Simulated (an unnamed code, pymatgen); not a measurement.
**Powder pattern of Al₂CoW₂**

Space group Immm (no. 71), a = 3.5910 Å, b = 5.0472 Å, c = 7.6400 Å.

| site | atom | x | y | z |
| --- | --- | --- | --- | --- |
| 4j | W | 0 | 1/2 | 0.2019 |
| 2a | Co | 0 | 0 | 0 |
| 4h | Al | 1/2 | 0.7368 | 0 |

The structure is made up (other elements in a known structure type) and was relaxed with DFT (PBEsol) in that symmetry; it need not be stable.

Q: Which lines appear with neutrons of λ = 1.494 Å between 10° and 65°, and how strong are they (lines of intensity 1 or more; no thermal factor)?

```tsv
2θ (°)	d (Å)	I	hkl
20.435	4.2112	1.2	011
22.554	3.8200	1.0	002
26.577	3.2499	1.8	101
29.582	2.9260	28.2	110
34.436	2.5236	7.0	020
37.518	2.3229	100.0	112
38.362	2.2736	36.0	013
41.558	2.1056	51.5	022
42.151	2.0773	48.3	103
44.020	1.9932	91.3	121
46.046	1.9100	23.4	004
49.170	1.7955	46.4	200
55.519	1.6038	1.1	123
58.724	1.5235	15.2	130
61.407	1.4630	5.2	220
61.433	1.4624	10.8	015
63.725	1.4151	26.1	132
64.028	1.4091	30.8	213
64.186	1.4060	4.7	105
64.302	1.4037	23.4	033
```

The strongest lines are 112 at 37.52°, 121 at 44.02° and 022 at 41.56°. These are simulated lines (pymatgen; kinematic powder neutron diffraction, constant wavelength, bound coherent scattering lengths of natural elements, Lorentz factor 1/(sin² θ cos θ), nuclear scattering alone).

Intensity goes as |F|² × multiplicity × Lorentz factor, with F = Σ b exp(−B s²) × Σ exp 2πi(hx + ky + lz) over the elements, s = sin θ/λ (b in fm):

| hkl | s (Å⁻¹) | W: b·T × phase sum | Co: b·T × phase sum | Al: b·T × phase sum | abs F | m | L | I |
| --- | --- | --- | --- | --- | --- | --- | --- | --- |
| 112 | 0.215 | 4.86 × (3.29) | 2.49 × (2.00) | 3.45 × (0.33) | 22.1 | 8 | 10.2 | 100.0 |
| 004 | 0.262 | 4.86 × (1.41) | 2.49 × (2.00) | 3.45 × (4.00) | 25.6 | 2 | 7.1 | 23.4 |
| 123 | 0.312 | 4.86 × (-3.15) | 2.49 × (2.00) | 3.45 × (3.94) | 3.3 | 8 | 5.2 | 1.1 |

For 112, |F| is 58 % of what all atoms in phase would give; for 123 it is 9 %.

Run times and hardware (Al2CoW2), all on 4 threads of AMD EPYC 7B13 (Zen 3), shared host:

| program | run | level | atoms | k-mesh | cutoff | wall time |
| --- | --- | --- | --- | --- | --- | --- |
| pymatgen | neutron powder pattern | – | – | – | – | 1.6 s |
| unnamed code | cell relaxation | PBEsol, spin-polarised | 5 | 9×9×9 | 420 eV | 48 s |

[Logs are printed without paths, hosts, clocks, repeated set-up lines and the standing remarks that a program may print on its own settings, such as how far it seeks lower states.]

[A formula made up here can match a known compound.]
